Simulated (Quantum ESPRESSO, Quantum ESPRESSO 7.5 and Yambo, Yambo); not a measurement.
## A GW chain in Yambo: CdCl2 (1T monolayer)

Wanted: ground state, empty states, screening and self-energy for CdCl2 (1T monolayer).

Program: Quantum ESPRESSO 7.5 and Yambo 5.3.0. Level of theory: PBE and many-body steps on it, plane waves. Results are calculated unless marked as measured.

## 1. Starting point

The cell holds 3 atoms: 1 Cd and 2 Cl. Cell: a = 3.905 Å, b = 3.905 Å, c = 15.000 Å, α = 90.0°, β = 90.0°, γ = 120.0°. Vacuum lies along c.

Coordinates:

```cif
data_structure
_symmetry_space_group_name_H-M 'P 1'
_symmetry_Int_Tables_number 1
_cell_length_a 3.9046
_cell_length_b 3.9046
_cell_length_c 15.0000
_cell_angle_alpha 90.000
_cell_angle_beta 90.000
_cell_angle_gamma 120.000
_cell_volume 198.05
loop_
_atom_site_label
_atom_site_type_symbol
_atom_site_fract_x
_atom_site_fract_y
_atom_site_fract_z
_atom_site_occupancy
Cd1 Cd 0.00000 0.00000 0.50000 1
Cl2 Cl 0.33333 0.66667 0.59577 1
Cl3 Cl 0.66667 0.33333 0.40423 1
```

The structure was relaxed with PBE. The runs that relaxed it are not among those shown.

## 2. Ground state

This step: Quantum ESPRESSO 7.5; DFT, PBE, plane waves, norm-conserving pseudopotentials.

The ground-state density comes first.

Contents of pw.in:

```
&control
  calculation = 'scf'
  prefix = 'x'
  outdir = 'o'
  pseudo_dir = 'pseudo'
/
&system
  ibrav = 0
  nat = 3
  ntyp = 2
  ecutwfc = 94.0
  nbnd = 22
  force_symmorphic = .true.
/
&electrons
  conv_thr = 1e-10
  electron_maxstep = 80
  mixing_beta = 0.5
/
ATOMIC_SPECIES
  Cd 112.41 Cd.upf
  Cl 35.45 Cl.upf
CELL_PARAMETERS angstrom
  3.9045646920 -0.0000000000 0.0000000000
  -1.9522823460 3.3814522140 0.0000000000
  0.0000000000 0.0000000000 15.0000000000
ATOMIC_POSITIONS crystal
  Cd 0.0000000000 0.0000000000 0.5000000000
  Cl 0.3333333333 0.6666666667 0.5957725174
  Cl 0.6666666667 0.3333333333 0.4042274826
K_POINTS automatic
  9 9 1 0 0 0
```

Run with:

```bash
$ OMP_NUM_THREADS=1 mpirun -n 4 pw.x -nk 4 -in pw.in > pw.out
```

The log of the run:

```text
Program PWSCF v.7.5 starts

     This program is part of the open-source Quantum ESPRESSO suite
     for quantum simulation of materials; please cite
         "P. Giannozzi et al., J. Phys.:Condens. Matter 21 395502 (2009);
         "P. Giannozzi et al., J. Phys.:Condens. Matter 29 465901 (2017);
         "P. Giannozzi et al., J. Chem. Phys. 152 154105 (2020);
     in publications or presentations arising from this work. More details at
     Message from routine setup:
     using ibrav=0 with symmetry is DISCOURAGED, use correct ibrav instead

     G-vector sticks info

     bravais-lattice index     =            0
     lattice parameter (alat)  =       7.3786  a.u.
     unit-cell volume          =    1336.4839 (a.u.)^3
     number of atoms/cell      =            3
     number of atomic types    =            2
     number of electrons       =        34.00
     number of Kohn-Sham states=           22
     kinetic-energy cutoff     =      94.0000  Ry
     charge density cutoff     =     376.0000  Ry
     scf convergence threshold =      1.0E-10
     mixing beta               =       0.5000
     number of iterations used =            8  plain     mixing
     Exchange-correlation= PBE
                           (   1   4   3   4   0   0   0)

     celldm(1)=   7.378558  celldm(2)=   0.000000  celldm(3)=   0.000000
     celldm(4)=   0.000000  celldm(5)=   0.000000  celldm(6)=   0.000000

     crystal axes: (cart. coord. in units of alat)
               a(1) = (   1.000000  -0.000000   0.000000 )
               a(2) = (  -0.500000   0.866025   0.000000 )
               a(3) = (   0.000000   0.000000   3.841657 )

     reciprocal axes: (cart. coord. in units 2 pi/alat)
               b(1) = (  1.000000  0.577350 -0.000000 )
               b(2) = (  0.000000  1.154701 -0.000000 )
               b(3) = ( -0.000000 -0.000000  0.260304 )
     Pseudo is Norm-conserving + core correction, Zval = 20.0
     Generated using ONCVPSP code by D. R. Hamann
     Using radial grid of 1368 points,  6 beta functions with:
     Pseudo is Norm-conserving + core correction, Zval =  7.0
     Generated using ONCVPSP code by D. R. Hamann
     Using radial grid of 1028 points,  6 beta functions with:
     Cd               20.00   112.41000     Cd( 1.00)
     Cl                7.00    35.45000     Cl( 1.00)

     12 Sym. Ops., with inversion, found

   Cartesian axes

     site n.     atom                  positions (alat units)
         1        Cd     tau(   1) = (   0.0000000   0.0000000   1.9208287  )
         2        Cl     tau(   2) = (  -0.0000000   0.5773503   2.2887539  )
         3        Cl     tau(   3) = (   0.5000000   0.2886751   1.5529035  )

     number of k points=    12
                       cart. coord. in units 2pi/alat
        k(    1) = (   0.0000000   0.0000000   0.0000000), wk =   0.0246914
        k(    2) = (   0.0000000   0.1283001   0.0000000), wk =   0.1481481
        k(    3) = (   0.0000000   0.2566001   0.0000000), wk =   0.1481481
        k(    4) = (   0.0000000   0.3849002   0.0000000), wk =   0.1481481
        k(    5) = (   0.0000000   0.5132002   0.0000000), wk =   0.1481481
        k(    6) = (   0.1111111   0.1924501   0.0000000), wk =   0.1481481
        k(    7) = (   0.1111111   0.3207501   0.0000000), wk =   0.2962963
        k(    8) = (   0.1111111   0.4490502   0.0000000), wk =   0.2962963
        k(    9) = (   0.1111111   0.5773503   0.0000000), wk =   0.1481481
        k(   10) = (   0.2222222   0.3849002   0.0000000), wk =   0.1481481
        k(   11) = (   0.2222222   0.5132002   0.0000000), wk =   0.2962963
        k(   12) = (   0.3333333   0.5773503   0.0000000), wk =   0.0493827

     Dense  grid:   164551 G-vectors     FFT dimensions: (  45,  45, 180)

     Initial potential from superposition of free atoms

     starting charge      33.9997, renormalised to      34.0000
     Starting wfcs are   18 randomized atomic wfcs +    4 random wfcs

     per-process dynamical memory:   112.1 Mb

     Self-consistent Calculation

     iteration #  1     ecut=    94.00 Ry     beta= 0.50

     Threshold (ethr) on eigenvalues was too large:
     Diagonalizing with lowered threshold

     total energy              =    -416.46178813 Ry
     estimated scf accuracy    <       0.15149325 Ry

     iteration #  2     ecut=    94.00 Ry     beta= 0.50

     total energy              =    -416.50068752 Ry
     estimated scf accuracy    <       0.02376433 Ry

     iteration #  3     ecut=    94.00 Ry     beta= 0.50

     total energy              =    -416.50465540 Ry
     estimated scf accuracy    <       0.00174795 Ry

     iteration #  4     ecut=    94.00 Ry     beta= 0.50

     total energy              =    -416.50487415 Ry
     estimated scf accuracy    <       0.00012928 Ry

     iteration #  5     ecut=    94.00 Ry     beta= 0.50

     total energy              =    -416.50489275 Ry
     estimated scf accuracy    <       0.00001038 Ry

     iteration #  6     ecut=    94.00 Ry     beta= 0.50

     total energy              =    -416.50489418 Ry
     estimated scf accuracy    <       0.00000037 Ry

     iteration #  7     ecut=    94.00 Ry     beta= 0.50

     total energy              =    -416.50489434 Ry
     estimated scf accuracy    <       0.00000002 Ry

     iteration #  8     ecut=    94.00 Ry     beta= 0.50

     total energy              =    -416.50489434 Ry
     estimated scf accuracy    <          9.2E-09 Ry

     iteration #  9     ecut=    94.00 Ry     beta= 0.50

     total energy              =    -416.50489434 Ry
     estimated scf accuracy    <          3.9E-10 Ry

     iteration # 10     ecut=    94.00 Ry     beta= 0.50

     total energy              =    -416.50489434 Ry
     estimated scf accuracy    <          5.5E-10 Ry

     iteration # 11     ecut=    94.00 Ry     beta= 0.50

     End of self-consistent calculation

          k = 0.0000 0.0000 0.0000 ( 20595 PWs)   bands (ev):

  -103.6555 -64.7358 -64.7270 -64.7270 -16.9603 -16.4455  -9.9212  -9.9212
    -9.7349  -9.5406  -9.5406  -6.0193  -4.1112  -4.0961  -4.0961  -3.5898
    -3.5898   0.3138   2.6625   4.1264   4.4000   5.8801

          k = 0.0000 0.1283 0.0000 ( 20603 PWs)   bands (ev):

  -103.6555 -64.7358 -64.7271 -64.7270 -16.9143 -16.4440  -9.8995  -9.8863
    -9.7091  -9.5509  -9.5421  -6.0611  -4.3648  -4.1910  -4.0633  -3.8178
    -3.5972   0.6170   3.0407   4.1827   4.5335   5.2017

          k = 0.0000 0.2566 0.0000 ( 20590 PWs)   bands (ev):

  -103.6555 -64.7358 -64.7274 -64.7271 -16.7931 -16.4416  -9.8544  -9.8001
    -9.6390  -9.5722  -9.5321  -6.2078  -4.9251  -4.4310  -4.2848  -3.9300
    -3.6101   1.1548   3.5661   4.4047   4.9252   5.1937

          k = 0.0000 0.3849 0.0000 ( 20584 PWs)   bands (ev):

     [... further k-points ...]

     highest occupied, lowest unoccupied level (ev):    -3.5898    0.3138

!    total energy              =    -416.50489434 Ry
     estimated scf accuracy    <          4.3E-12 Ry

     The total energy is the sum of the following terms:
     one-electron contribution =   -1075.94489084 Ry
     hartree contribution      =     536.97704646 Ry
     xc contribution           =     -66.40530807 Ry
     ewald contribution        =     188.86825810 Ry

     convergence has been achieved in  11 iterations

     XML data file, charge density, pseudopotentials, collected wavefunctions

=------------------------------------------------------------------------------=
   JOB DONE.
=------------------------------------------------------------------------------=
```

Elapsed: 32 s, on 4 MPI ranks of Arm Neoverse V1, shared host; peak memory 0.73 GiB.

Numbers from this step:

- total energy: -5666.8378 eV
- gap: 3.904 eV
- k of the valence top: 0, 0, 0
- k of the conduction bottom: 0, 0, 0
- least direct gap: 3.904 eV

The gap is direct, at Γ.

## 3. Bands along the symmetry lines

Levels along a band path, at the cheap level, show where the edges lie and whether the meshes to come will hold them.

Contents of pw.in:

```
&control
  calculation = 'bands'
  prefix = 'x'
  outdir = 'o'
  pseudo_dir = 'pseudo'
/
&system
  ibrav = 0
  nat = 3
  ntyp = 2
  ecutwfc = 94.0
  nbnd = 23
  force_symmorphic = .true.
/
&electrons
  conv_thr = 1e-9
  electron_maxstep = 80
  diago_full_acc = .true.
  diago_thr_init = 5e-6
/
ATOMIC_SPECIES
  Cd 112.41 Cd.upf
  Cl 35.45 Cl.upf
CELL_PARAMETERS angstrom
  3.9045646920 -0.0000000000 0.0000000000
  -1.9522823460 3.3814522140 0.0000000000
  0.0000000000 0.0000000000 15.0000000000
ATOMIC_POSITIONS crystal
  Cd 0.0000000000 0.0000000000 0.5000000000
  Cl 0.3333333333 0.6666666667 0.5957725174
  Cl 0.6666666667 0.3333333333 0.4042274826
K_POINTS crystal
  25
  0.00000000 0.00000000 0.00000000 1
  0.06250000 0.00000000 0.00000000 1
  0.12500000 0.00000000 0.00000000 1
  0.18750000 0.00000000 0.00000000 1
  0.25000000 0.00000000 0.00000000 1
  0.31250000 0.00000000 0.00000000 1
  0.37500000 0.00000000 0.00000000 1
  0.43750000 0.00000000 0.00000000 1
  0.50000000 0.00000000 0.00000000 1
  0.47916667 0.04166667 0.00000000 1
  0.45833333 0.08333333 0.00000000 1
  0.43750000 0.12500000 0.00000000 1
  0.41666666 0.16666666 0.00000000 1
  0.39583333 0.20833333 0.00000000 1
  0.37500000 0.25000000 0.00000000 1
  0.35416666 0.29166666 0.00000000 1
  0.33333333 0.33333333 0.00000000 1
  0.29166666 0.29166666 0.00000000 1
  0.25000000 0.25000000 0.00000000 1
  0.20833333 0.20833333 0.00000000 1
  0.16666666 0.16666666 0.00000000 1
  0.12500000 0.12500000 0.00000000 1
  0.08333333 0.08333333 0.00000000 1
  0.04166667 0.04166667 0.00000000 1
  0.00000000 0.00000000 0.00000000 1
```

The log of the run:

```text
[banner, memory and clock lines left out]
Program PWSCF v.7.5 starts

     Atomic positions and unit cell read from directory:
     o/x.save/

     Message from routine setup:
     using ibrav=0 with symmetry is DISCOURAGED, use correct ibrav instead

     G-vector sticks info

     bravais-lattice index     =            0
     lattice parameter (alat)  =       7.3786  a.u.
     unit-cell volume          =    1336.4839 (a.u.)^3
     number of atoms/cell      =            3
     number of atomic types    =            2
     number of electrons       =        34.00
     number of Kohn-Sham states=           23
     kinetic-energy cutoff     =      94.0000  Ry
     charge density cutoff     =     376.0000  Ry
     Exchange-correlation= PBE
                           (   1   4   3   4   0   0   0)

     celldm(1)=   7.378558  celldm(2)=   0.000000  celldm(3)=   0.000000
     celldm(4)=   0.000000  celldm(5)=   0.000000  celldm(6)=   0.000000

     crystal axes: (cart. coord. in units of alat)
               a(1) = (   1.000000  -0.000000   0.000000 )
               a(2) = (  -0.500000   0.866025   0.000000 )
               a(3) = (   0.000000   0.000000   3.841657 )

     reciprocal axes: (cart. coord. in units 2 pi/alat)
               b(1) = (  1.000000  0.577350 -0.000000 )
               b(2) = (  0.000000  1.154701 -0.000000 )
               b(3) = ( -0.000000 -0.000000  0.260304 )
     Pseudo is Norm-conserving + core correction, Zval = 20.0
     Generated using ONCVPSP code by D. R. Hamann
     Using radial grid of 1368 points,  6 beta functions with:
     Pseudo is Norm-conserving + core correction, Zval =  7.0
     Generated using ONCVPSP code by D. R. Hamann
     Using radial grid of 1028 points,  6 beta functions with:
     Cd               20.00   112.41000     Cd( 1.00)
     Cl                7.00    35.45000     Cl( 1.00)

     12 Sym. Ops., with inversion, found

   Cartesian axes

     site n.     atom                  positions (alat units)
         1        Cd     tau(   1) = (   0.0000000   0.0000000   1.9208287  )
         2        Cl     tau(   2) = (  -0.0000000   0.5773503   2.2887539  )
         3        Cl     tau(   3) = (   0.5000000   0.2886751   1.5529035  )

     number of k points=    25
                       cart. coord. in units 2pi/alat
        k(    1) = (   0.0000000   0.0000000   0.0000000), wk =   0.0800000
        k(    2) = (   0.0625000   0.0360844   0.0000000), wk =   0.0800000
        k(    3) = (   0.1250000   0.0721688   0.0000000), wk =   0.0800000
[...]
[... 13 further rows ...]
        k(   24) = (   0.0416667   0.0721688   0.0000000), wk =   0.0800000
        k(   25) = (   0.0000000   0.0000000   0.0000000), wk =   0.0800000

     Dense  grid:   164551 G-vectors     FFT dimensions: (  45,  45, 180)

     The potential is recalculated from file :
     o/x.save/charge-density

     Starting wfcs are   18 randomized atomic wfcs +    5 random wfcs

     Band Structure Calculation

     End of band structure calculation

          k = 0.0000 0.0000 0.0000 ( 20595 PWs)   bands (ev):

  -103.6556 -64.7359 -64.7270 -64.7270 -16.9603 -16.4455  -9.9213  -9.9213
    -9.7349  -9.5407  -9.5407  -6.0193  -4.1112  -4.0961  -4.0961  -3.5898
    -3.5898   0.3138   2.6625   4.1264   4.3999   5.6531   5.6531

          k = 0.0625 0.0361 0.0000 ( 20615 PWs)   bands (ev):

  -103.6556 -64.7359 -64.7270 -64.7270 -16.9454 -16.4450  -9.9140  -9.9100
[...]
-3.5924   0.4182   2.7912   4.1488   4.4425   5.4300   5.7106

          k = 0.1250 0.0722 0.0000 ( 20615 PWs)   bands (ev):

[...]
-3.5988   0.6852   3.1267   4.1912   4.5686   5.1518   5.8644

[...]
k = 0.0417 0.0722 0.0000 ( 20613 PWs)   bands (ev):

[...]
-3.5985   0.4512   2.8325   4.1553   4.4566   5.3811   5.7291

          k = 0.0000 0.0000 0.0000 ( 20595 PWs)   bands (ev):

  -103.6556 -64.7359 -64.7270 -64.7270 -16.9603 -16.4455  -9.9213  -9.9213
    -9.7349  -9.5407  -9.5407  -6.0193  -4.1112  -4.0961  -4.0961  -3.5898
    -3.5898   0.3138   2.6625   4.1264   4.4000   5.6531   5.6531

     XML data file, pseudopotentials, collected wavefunctions
```

Wall time 22 s (4 MPI ranks); peak memory 0.57 GiB.

This step gave:

```
gap                        : 3.904 eV
k of the valence top       : 0, 0, 0
k of the conduction bottom : 0, 0, 0
least direct gap           : 3.904 eV
```

The gap is 3.904 eV, as in the run before at this level.

Electronic bands along the path, in eV, zero at the top of the highest filled band:

```tsv
point	band 14	band 15	band 16	band 17	band 18	band 19	band 20	band 21
Γ	-0.51	-0.51	0.00	0.00	3.90	6.25	7.72	7.99
halfway	-0.91	-0.79	-0.31	-0.02	4.84	7.16	8.18	8.65
M	-1.31	-1.09	-0.12	-0.04	4.79	7.13	9.40	9.56
halfway	-1.59	-1.19	-0.23	-0.12	5.08	7.76	9.13	9.68
K	-1.87	-1.54	-0.22	-0.22	5.30	8.64	8.64	9.62
halfway	-1.35	-0.68	-0.27	-0.17	5.01	7.79	7.89	8.86
Γ	-0.51	-0.51	0.00	0.00	3.90	6.25	7.72	7.99
```

## 4. Empty states on the mesh, 6×6×1 mesh, 173 bands

The sums over transitions need many empty states on a uniform mesh; this step solves for them.

Contents of pw.in:

```
&control
  calculation = 'nscf'
  prefix = 'x'
  outdir = 'o'
  pseudo_dir = 'pseudo'
/
&system
  ibrav = 0
  nat = 3
  ntyp = 2
  ecutwfc = 94.0
  nbnd = 173
  force_symmorphic = .true.
/
&electrons
  conv_thr = 1e-9
  electron_maxstep = 80
  diago_full_acc = .true.
  diago_thr_init = 5e-6
/
ATOMIC_SPECIES
  Cd 112.41 Cd.upf
  Cl 35.45 Cl.upf
CELL_PARAMETERS angstrom
  3.9045646920 -0.0000000000 0.0000000000
  -1.9522823460 3.3814522140 0.0000000000
  0.0000000000 0.0000000000 15.0000000000
ATOMIC_POSITIONS crystal
  Cd 0.0000000000 0.0000000000 0.5000000000
  Cl 0.3333333333 0.6666666667 0.5957725174
  Cl 0.6666666667 0.3333333333 0.4042274826
K_POINTS automatic
  6 6 1 0 0 0
```

The log of the run:

```text
[banner, memory and clock lines left out]
Program PWSCF v.7.5 starts

     Atomic positions and unit cell read from directory:
     o/x.save/

     Message from routine setup:
     using ibrav=0 with symmetry is DISCOURAGED, use correct ibrav instead

     G-vector sticks info

     bravais-lattice index     =            0
     lattice parameter (alat)  =       7.3786  a.u.
     unit-cell volume          =    1336.4839 (a.u.)^3
     number of atoms/cell      =            3
     number of atomic types    =            2
     number of electrons       =        34.00
     number of Kohn-Sham states=          173
     kinetic-energy cutoff     =      94.0000  Ry
     charge density cutoff     =     376.0000  Ry
     Exchange-correlation= PBE
                           (   1   4   3   4   0   0   0)

     celldm(1)=   7.378558  celldm(2)=   0.000000  celldm(3)=   0.000000
     celldm(4)=   0.000000  celldm(5)=   0.000000  celldm(6)=   0.000000

     crystal axes: (cart. coord. in units of alat)
               a(1) = (   1.000000  -0.000000   0.000000 )
               a(2) = (  -0.500000   0.866025   0.000000 )
               a(3) = (   0.000000   0.000000   3.841657 )

     reciprocal axes: (cart. coord. in units 2 pi/alat)
               b(1) = (  1.000000  0.577350 -0.000000 )
               b(2) = (  0.000000  1.154701 -0.000000 )
               b(3) = ( -0.000000 -0.000000  0.260304 )
     Pseudo is Norm-conserving + core correction, Zval = 20.0
     Generated using ONCVPSP code by D. R. Hamann
     Using radial grid of 1368 points,  6 beta functions with:
     Pseudo is Norm-conserving + core correction, Zval =  7.0
     Generated using ONCVPSP code by D. R. Hamann
     Using radial grid of 1028 points,  6 beta functions with:
     Cd               20.00   112.41000     Cd( 1.00)
     Cl                7.00    35.45000     Cl( 1.00)

     12 Sym. Ops., with inversion, found

   Cartesian axes

     site n.     atom                  positions (alat units)
         1        Cd     tau(   1) = (   0.0000000   0.0000000   1.9208287  )
         2        Cl     tau(   2) = (  -0.0000000   0.5773503   2.2887539  )
         3        Cl     tau(   3) = (   0.5000000   0.2886751   1.5529035  )

     number of k points=     7
                       cart. coord. in units 2pi/alat
        k(    1) = (   0.0000000   0.0000000   0.0000000), wk =   0.0555556
        k(    2) = (   0.0000000   0.1924501   0.0000000), wk =   0.3333333
        k(    3) = (   0.0000000   0.3849002   0.0000000), wk =   0.3333333
        k(    4) = (   0.0000000  -0.5773503   0.0000000), wk =   0.1666667
        k(    5) = (   0.1666667   0.2886751   0.0000000), wk =   0.3333333
        k(    6) = (   0.1666667   0.4811252   0.0000000), wk =   0.6666667
        k(    7) = (   0.3333333   0.5773503   0.0000000), wk =   0.1111111

     Dense  grid:   164551 G-vectors     FFT dimensions: (  45,  45, 180)

     The potential is recalculated from file :
     o/x.save/charge-density

     Starting wfcs are   18 randomized atomic wfcs +  155 random wfcs

     Band Structure Calculation

     End of band structure calculation

          k = 0.0000 0.0000 0.0000 ( 20595 PWs)   bands (ev):

  -103.6556 -64.7359 -64.7270 -64.7270 -16.9603 -16.4455  -9.9213  -9.9213
    -9.7349  -9.5407  -9.5407  -6.0193  -4.1112  -4.0961  -4.0961  -3.5898
    -3.5898   0.3137   2.6625   4.1264   4.3999   5.6531   5.6531   5.8815
[...]
[... 10 further rows ...]
[...]
47.2730  47.7770  48.0275  48.0275  48.0424

          k = 0.0000 0.1925 0.0000 ( 20610 PWs)   bands (ev):

[...]
[... 10 further rows ...]
[...]
48.6266  48.8552  48.9230  49.0350  49.4321

          k = 0.0000 0.3849 0.0000 ( 20584 PWs)   bands (ev):

[...]
24.8682  25.4252  25.6410  25.8169  26.0554  26.3578  26.4900  26.6756
     [... 10 further rows ...]
    46.1845  46.7178  46.9463  47.0563  47.2528  47.4225  47.5865  48.0714
    48.1985  48.3980  48.5409  48.6045  48.6330

          k = 0.0000-0.5774 0.0000 ( 20568 PWs)   bands (ev):

     [... further k-points ...]

     highest occupied, lowest unoccupied level (ev):    -3.5898    0.3137

     XML data file, pseudopotentials, collected wavefunctions
```

Run time: 91 s. Hardware: 4 MPI ranks; peak memory 1.5 GiB; 6 min of CPU time.

Numbers from this step:

```yaml
gap: 3.904 eV
k_of_the_valence_top: 0, 0, 0
k_of_the_conduction_bottom: 0, 0, 0
least_direct_gap: 3.904 eV
k_points_computed: 7
lowest_point_of_the_top_converged_band_above_the_valence_top: 51.4777 eV
```

On this mesh the gap is 3.904 eV.

[end of part 1 of 2]

[Paths, hosts, dates, memory and timing lines, banners, echoed tables and standing remarks are left out of the program output.]

[Logs are printed without paths, hosts, clocks, repeated set-up lines and the standing remarks that a program may print on its own settings, such as how far it seeks lower states.]

[Runs of the session that timed out or met a known fault of the program may be left out.]

[Hosts, paths, dates, database ids (printed as entryN), source tags and the programs' standing remarks are cut or masked in the printed files.]
